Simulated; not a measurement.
# From PBE to G0W0: LiF (Griceite)

Wanted: the gap of LiF (Griceite) with a many-body correction, and the time that it takes.

Program: an electronic-structure code. Level of theory: PBE, then G0W0 on it, plane waves, PAW. Results are calculated unless marked as measured.

## Step 1: Starting point

It takes space group Fm-3m (No. 225, cubic). Conventional cell: a = 4.028 Å, b = 4.028 Å, c = 4.028 Å, α = 90.00°, β = 90.00°, γ = 90.00°. Nearest to Li lie 6 F at 2.01 Å. Nearest to F lie 6 Li at 2.01 Å. Farther neighbours and most contacts between anions are not listed.

Structure file:

```cif
data_structure
_symmetry_space_group_name_H-M 'P 1'
_symmetry_Int_Tables_number 1
_cell_length_a 2.8482
_cell_length_b 2.8482
_cell_length_c 2.8482
_cell_angle_alpha 60.000
_cell_angle_beta 60.000
_cell_angle_gamma 60.000
_cell_volume 16.34
loop_
_atom_site_label
_atom_site_type_symbol
_atom_site_fract_x
_atom_site_fract_y
_atom_site_fract_z
_atom_site_occupancy
Li1 Li 0.00000 0.00000 0.00000 1
F2 F 0.50000 0.50000 0.50000 1
```

The cell and positions come from the Crystallography Open Database and are kept as given unless a step says otherwise.

## Step 2: Bands along the symmetry lines

Levels along a band path and on the mesh show where this functional puts the band edges.

This step: DFT, PBE, plane waves, PAW; PAW set soft_1.

File input.yaml:

```yaml
crystal:
  lattice:
    - [0.0, 2.014, 2.014]
    - [2.014, 0.0, 2.014]
    - [2.014, 2.014, 0.0]
  atoms:
    - { symbol: Li, position: [0.0, 0.0, 0.0] }
    - { symbol: F, position: [0.5, 0.5, 0.5] }
kpoints:
  mp_grid: { grid: [10, 10, 10] }
  band_path:
    path:
      - [[0.0, 0.0, 0.0], [0.5, 0.0, 0.5], [0.625, 0.25, 0.625]]
      - [[0.375, 0.375, 0.75], [0.0, 0.0, 0.0], [0.5, 0.5, 0.5], [0.5, 0.25, 0.75], [0.5, 0.0, 0.5]]
    npoints: 10
hamiltonian:
  xc: pbe
  pseudopotentials: { kind: paw, paw: { folder: soft_1 } }
scf:
  occupations: { method: fermi_dirac, width: 0.02 }
  n_extra_bands: 4
output:
  eigenvalues: true
  write_density: true
  write_potential: true
  elf: true
  volumetric_format: npy
```

Launch:

```sh
dft run input.yaml --threads 3 --pin off --max-ram 92160MiB --backend cuda --events-out ev --progress --plain --runs-dir out --devices 1 --max-vram 13GiB
```

Numbers of over 12 decimals in the logs are rounded to 6 here.

Log:

```text
scf.n_extra_bands = 4 over 5 filled bands (N_el = 10.0): the run solves 9 bands
GPUs: using 1 of 1 available (devices: 1).
Engine: dft, x86_64-unknown-linux-gnu
Pseudopotentials: kind: paw
Pseudopotential: Li, paw, valence charge 3, recommended cutoff 420 eV (normal), soft_1/Li.paw
Pseudopotential: F, paw, valence charge 7, recommended cutoff 420 eV (normal), soft_1/F.paw
Functional definition: PBE
  parameter kappa = 0.804
  parameter beta = 0.066725
  exchange = pbe_x(kappa = kappa, mu = beta*pi^2/3)
  correlation = pbe_c(beta = beta)
device memory: the entry about to start is reckoned to put 0.9 GiB on a device that reports 58.7 GiB free (of which the cap on the GPU budget leaves the run 13.0 GiB)
GPU FFT provider: cuFFT
GPU libraries: cuBLAS 13.8.2, cuFFT 12.4.0, cuSOLVER 12.3.4
Crystal: 2 atoms, lattice volume = 16.338 Å³
Basis set: ecut = 420 eV, 331 PW (Γ)
Bands: 9, of which v1, the nominal top of the filled ones, is band 5 counted from 1 (4 counted from 0)
Symmetry: 48 space group operations
Space group: Fm-3m (ITA 225), of the structure as read, at distance tolerance 2.5e-5 Å
k-points: 47 of 1000
Non-local potential: Li, projectors of the file, l = 0: 3, l = 1: 2, l = 2: 1
Non-local potential: F, projectors of the file, l = 0: 2, l = 1: 2, l = 2: 1
PAW form: soft (Blöchl's): semilocal exchange-correlation on the pseudo side does not see the compensation charge
PAW one-centre angular grid: Li, 110 points (default); XC on 96 Gauss nodes
PAW one-centre angular grid: F, 110 points (default); XC on 64 Gauss nodes
Initial density: superposition of atomic densities (chi_scale 0.1, normalization cell, long waves kept (reshape's long-wave potential 0.00 eV rms))
Initial wavefunctions: pseudopotential atomic-orbital guess
GPU buffer pool allocated for 8000 grid points (all kernels)
GPU transforms: local potential and band sums: pruned to the plane-wave sphere, on 18×20×20
Functional: x = pbe(κ = 0.804, μ = 0.219515), c = pbe(β = 0.066725)
SCF iter   1: F=—  HF=-1016.037690 eV  |F-HF|=—  |Δ(HF+E_count)|=         —  Δρ=5.95e-2  dr2=3.05e-1  ethr=3.10e-3  ⟨swp⟩=4.7  Hψ=2647  notcnv=0
preconditioner: auto → none  [insulator: Δε(μ)=8.253 eV  Ē_g=21.871 eV  σ=0.020 eV  W_gap=1.00  n_scr=0 (ndim 8)  ℏωp=26.0 eV  f_vac=0.000  D(μ)=0.00/eV (n_scr^D=0)  ε∞_Penn≈2.4]
SCF iter   2: F=—  HF=-1016.139246 eV  |F-HF|=—  |Δ(HF+E_count)|=   1.02e-1  Δρ=3.22e-2  dr2=8.40e-2  ethr=3.05e-3  ⟨swp⟩=2.0  Hψ=987  notcnv=0
SCF iter   3: F=—  HF=-1016.174665 eV  |F-HF|=—  |Δ(HF+E_count)|=   3.54e-2  Δρ=1.64e-2  dr2=2.14e-2  ethr=8.40e-4  ⟨swp⟩=2.0  Hψ=785  notcnv=0
SCF iter   4: F=—  HF=-1016.173114 eV  |F-HF|=—  |Δ(HF+E_count)|=   1.55e-3  Δρ=1.37e-3  dr2=1.27e-4  ethr=2.14e-4  ⟨swp⟩=2.7  Hψ=751  notcnv=0
SCF iter   5: F=—  HF=-1016.173280 eV  |F-HF|=—  |Δ(HF+E_count)|=   1.66e-4  Δρ=2.68e-4  dr2=7.88e-6  ethr=1.27e-6  ⟨swp⟩=2.3  Hψ=794  notcnv=0
SCF iter   6: F=—  HF=-1016.173307 eV  |F-HF|=—  |Δ(HF+E_count)|=   2.66e-5  Δρ=1.21e-5  dr2=1.35e-8  ethr=1.00e-9  ⟨swp⟩=1.7  Hψ=1237  notcnv=0
SCF iter   7: F=-1016.173307 eV  HF=-1016.173307 eV  |F-HF|=5.19e-10  |Δ(HF+E_count)|=   2.06e-8  Δρ=1.94e-6  dr2=2.00e-10  ethr=1.35e-10  ⟨swp⟩=1.0  Hψ=1269  notcnv=0
SCF 1 converged in 7 iterations: F = -1016.173307 eV  dr2 = 2.00e-10
  greatest PAW one-centre occupation: 1.000 electrons in one spin orbital (limit 2), on the Li atom at site 0 (counted from 0), in its partial waves of l = 0
device memory: the entry about to start is reckoned to put 0.5 GiB on a device that reports 58.7 GiB free (of which the cap on the GPU budget leaves the run 13.0 GiB)
NSCF: frozen V_eff on 62 k-points, pencils in batches of 32, up to order 44
SCF converged after 7 iterations
Free energy (F): -1016.173307 eV
Harris-Foulkes:  -1016.173307 eV  (|F-HF|=5.19e-10)
Internal energy: -1016.173307 eV  (E = F + TS)
E sigma→0 (E₀):  -1016.173307 eV
Fermi energy:    5.540077 eV
--- Per-component energies (eV) ---
  E_band       = -118.047235
  E_kinetic    = 216.241074
  E_local      = -653.589067  (includes V_loc(G=0)·N_el)
  E_nonlocal   = 67.725506
  E_hartree    = 227.143303
  E_xc         = -87.225473
  E_vxc        = -111.959341  (∫ρ·V_xc dr)
  E_paw        = -229.339990  (= ΣΔE_a)
  E_vpaw       = -90.753159  (= ΣTr[D̂ρ^β])
  E_aug_tail   = 0.001026  (compensation charges beyond the density's cutoff)
  E_ewald      = -557.129686
  E_smearing   = -0.000000  (= −TS)
  E_closure    = 0.000000  (closes the sum)
  Σ components = -1016.173307   (vs F -1016.173307, Δ=0.00e0)
--- Band table (eV; the first three rows and the last of 47) ---
  k-point 0: bands = ["-39.9287", "-19.0021", "0.9617", "0.9617", "0.9617", "10.0567", "24.9216", "24.9216", "24.9216"]
  k-point 1: bands = ["-39.9231", "-18.9636", "0.6743", "0.9391", "0.9391", "10.3498", "22.2499", "23.6753", "23.6753"]
  k-point 2: bands = ["-39.9085", "-18.8603", "-0.0146", "0.8812", "0.8812", "11.0035", "19.7882", "22.1886", "22.1886"]
  k-point 46: bands = ["-39.8544", "-18.3310", "-1.4071", "-0.7933", "0.1487", "15.9078", "16.2295", "18.4145", "20.3178"]
```

Wall time 7.1 s (1 × NVIDIA H100 80GB HBM3 (shared by 6 runs) with 3 threads of AMD EPYC 7R13 (Zen 3), shared host); peak memory 0.89 GiB; 3 s of CPU time.

This step gave:

| Item | Value |
| --- | --- |
| filled bands | 5 |
| gap | 9.094 eV |
| valence top at | k = (0.075, 0.075, 0.150) |
| conduction bottom at | Γ |
| least direct gap | 9.095 eV |

Over mesh and path the gap is 9.094 eV, from k = (0.075, 0.075, 0.150) to k = Γ. The least direct gap found is 9.095 eV, at k = Γ.

Electronic bands along the path, in eV, zero at the top of the highest nominally filled band; v1 is the highest filled band, c1 the lowest empty one:

| point | v4 | v3 | v2 | v1 | c1 | c2 | c3 | c4 |
| --- | --- | --- | --- | --- | --- | --- | --- | --- |
| Γ | -19.96 | 0.00 | 0.00 | 0.00 | 9.09 | 23.96 | 23.96 | 23.96 |
| halfway | -19.66 | -1.43 | -0.51 | -0.51 | 11.42 | 18.76 | 19.74 | 20.62 |
| X | -19.27 | -3.00 | -1.00 | -1.00 | 14.82 | 16.49 | 17.47 | 20.24 |
| halfway | -19.28 | -2.87 | -1.17 | -0.92 | 14.84 | 15.83 | 17.69 | 20.07 |
| U | -19.31 | -2.49 | -1.56 | -0.73 | 14.50 | 14.92 | 18.44 | 19.67 |
| jump to K | -19.31 | -2.49 | -1.56 | -0.73 | 14.50 | 14.92 | 18.44 | 19.67 |
| halfway | -19.66 | -1.50 | -0.76 | -0.08 | 11.10 | 16.98 | 19.94 | 20.18 |
| Γ | -19.96 | 0.00 | 0.00 | 0.00 | 9.09 | 23.96 | 23.96 | 23.96 |
| halfway | -19.76 | -1.37 | -0.12 | -0.12 | 10.36 | 17.95 | 20.56 | 20.56 |
| L | -19.53 | -2.51 | -0.23 | -0.23 | 10.80 | 16.75 | 18.91 | 18.91 |
| halfway | -19.42 | -2.32 | -1.22 | -0.48 | 12.53 | 15.76 | 18.97 | 19.18 |
| W | -19.30 | -2.07 | -2.07 | -0.79 | 15.07 | 15.07 | 17.45 | 19.27 |
| halfway | -19.28 | -2.74 | -1.33 | -0.90 | 14.86 | 15.73 | 17.46 | 19.73 |
| X | -19.27 | -3.00 | -1.00 | -1.00 | 14.82 | 16.49 | 17.47 | 20.24 |

The electronic bands as a text plot (rows in eV, shown from -8.0 to 15.1 only):

```
   14.6 |           ++++++++                             ++++++++
   13.7 |         ++       +                            +
   12.7 |       ++          +++                       ++
   11.7 |      +               +                    ++
   10.8 |    ++                 ++          ++++++++
    9.8 |  ++                     +++    +++
    8.8 |++                          ++++
    7.9 |
    6.9 |
    6.0 |
    5.0 |
    4.0 |
    3.1 |
    2.1 |
    1.1 |
    0.2 |****                ***********************
   -0.8 |   *****************  ******     **       **************
   -1.7 |      **       *********           ***        *******
   -2.7 |        **********                    *********    *****
   -3.7 |
   -4.6 |
   -5.6 |
   -6.6 |
   -7.5 |
         Γ           X  U|K            Γ         L        W     X
```

Electrostatic potential energy in the ac plane of the conventional cell at fractional y = 0.000, with atoms of Li and F within 0.2 Å of it. With pseudopotentials it is smooth inside the atoms' cores, unlike the true potential.

Ten even steps from '_' (-41 eV) to '@' (7 eV), each cell a mean:
```
::==##@@@@==____::**@@%%**--
++**%%@@@@##==--++@@@@@@%%**
%%@@@@@@@@@@@@%%@@@@@@@@@@%%
@@@@@@@@@@@@@@@@@@@@@@@@@@@@
++##@@@@@@%%##**##@@@@@@@@**
..--##@@@@**==--++##@@@@++::
__..++@@%%++::__--**@@%%--__
__::**@@%%**--::==##@@@@==__
--++@@@@@@%%**++**%%@@@@##==
%%@@@@@@@@@@%%%%@@@@@@@@@@@@
@@@@@@@@@@@@@@@@@@@@@@@@@@@@
**##@@@@@@@@**++##@@@@@@%%##
--++##@@@@++::..--##@@@@**==
__--**@@%%--____..++@@%%++::
```
Columns run along a (4.0 Å; values clipped at the 3rd and 97th percentile), rows up along c (4.0 Å), edges of the conventional cell, whose origin can differ from the input's. Atoms in or near the plane, at fractional coordinates: Li at (0.00, 0.00), Li at (0.50, 0.50), F at (0.50, 0.00), F at (0.00, 0.50).

ELF in the ac plane of the conventional cell at fractional y = 0.000, with atoms of Li and F within 0.2 Å of it. It is the smooth field of the valence electrons, not physical close to the nuclei.

Ten even steps from '_' (0.03) to '@' (0.96), each cell a mean:
```
@@++__::**%%##**##%%++__::##
::____..++##%%%%%%##--____::
________::++**##**==..______
++==::____..::::..____..--++
%%##**::______________==##%%
##%%##==____++**--__..**%%##
++##%%++__::@@@@**__::##%%**
**##%%++__::##@@++__::**%%##
%%%%##--____::::____..++##%%
##**==..______________::++**
::..____..--++++==::____..::
________==##%%%%##**::______
**--__..**%%####%%##==____++
@@**__::##%%**++##%%++__::@@
```
Columns run along a (4.0 Å), rows up along c (4.0 Å), edges of the conventional cell, whose origin can differ from the input's. Atoms in or near the plane, at fractional coordinates: Li at (0.00, 0.00), Li at (0.50, 0.50), F at (0.50, 0.00), F at (0.00, 0.50).

[end of part 1 of 2]

[Paths, hosts, dates, memory and timing lines, banners, echoed tables and standing remarks are left out of the program output.]

[Logs are printed without paths, hosts, clocks, repeated set-up lines and the standing remarks that a program may print on its own settings, such as how far it seeks lower states.]

[Runs of the session that timed out or met a known fault of the program may be left out.]

[Cells called generated may have been cut or substituted from an entry of the Crystallography Open Database or the Materials Project.]

[Hosts, paths, dates, database ids (printed as entryN), source tags and the programs' standing remarks are cut or masked in the printed files.]

[Where an RPA ε∞ is given, it is that of the G0W0 mesh and is not shown converged in it. Names of k-points follow the symmetry that the program found, which can be lower than the space group named. Band edges on a path are those of the sampled points; other points can move an edge, and change direct to indirect where valleys lie close.]

[Hybrid gaps are those of their k-mesh and are not shown converged in it.]
